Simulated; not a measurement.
## honeycomb SbBi bilayer, AB: gap against applied field, fitted and tested on a withheld row

System: honeycomb SbBi bilayer, AB, 2 Bi and 2 Sb in the cell. Cell as run: a = 4.292, b = 4.292, c = 23.875 Å, angles 90.0, 90.0, 120.0°, 4 atoms. From the study “Honeycomb SbBi bilayer (AB) in a perpendicular field”.

Method: plane-wave DFT, r2SCAN-D4, built-in PAW; response to a field along the normal, atoms held. The program's warnings: xc potential rough in thin density. Semilocal functionals give gaps that are too small, and excitons are not included. Spin-orbit coupling is left out, which matters for the bands of elements this heavy.

The smaller of the gaps on the path and on the k-mesh, counted as 0 under 0.03 eV.

Results; the value marked ? is withheld:

| applied field (V/Å) | gap (eV) |
| --- | --- |
| -0.25 | 0.1767 |
| -0.03 | 0.1545 |
| 0 | 0.1520 |
| 0.03 | 0.1497 |
| 0.15 | ? |
| 0.25 | 0.1372 |

What gap should the row at applied field = 0.15 V/Å hold? Fit a suitable law to the other rows.

**Law.** A field shifts band edges to first order where they sit on different layers and to second order through mixing, so the gap is fitted as a parabola in the field. In symbols, E_g = c0 + c1 F + c2 F², with gap in eV.

**Fit.** Least squares on 5 rows gives c0 = 0.152019, c1 = -0.079014 and c2 = 0.078894.

| applied field (V/Å) | computed | fit | computed − fit |
| --- | --- | --- | --- |
| -0.25 | 0.1767 | 0.17670 | 0.00000 |
| -0.03 | 0.1545 | 0.15446 | 0.00004 |
| 0 | 0.1520 | 0.15202 | -0.00002 |
| 0.03 | 0.1497 | 0.14972 | -0.00002 |
| 0.25 | 0.1372 | 0.13720 | 0.00000 |

The linear term is -0.079 eV per V/Å and the quadratic one 0.0789 eV per (V/Å)².

**Prediction.** At applied field = 0.15 V/Å the law predicts 0.14194 eV. The computed value is 0.1419 eV, within one unit of its last digit of the prediction. The row lies between fitted rows, so this is an interpolation. The miss is of the size of the rounding of the printed values.

Measured cost of this study's runs, whether or not they are used above (r2SCAN-D4, BiSb, 4 atoms, k-mesh 12×12×1, cutoff 500 eV), all on 8 threads of Intel Xeon Platinum 8259CL at 2.50GHz (Skylake/Cascade Lake), shared host:

| run | runs | wall time |
| --- | --- | --- |
| SCF, bands and DOS | 2 | 32 s each |
| SCF and bands | 4 | 22 to 26 s each |

[Hosts, paths, dates, database ids (printed as entryN), source tags and the programs' standing remarks are cut or masked in the printed files.]

[Maps of the electrostatic potential energy from the program leave out the sawtooth potential of an applied field or a dipole correction, so their vacuum need not be flat; planar profiles and work functions include it.]
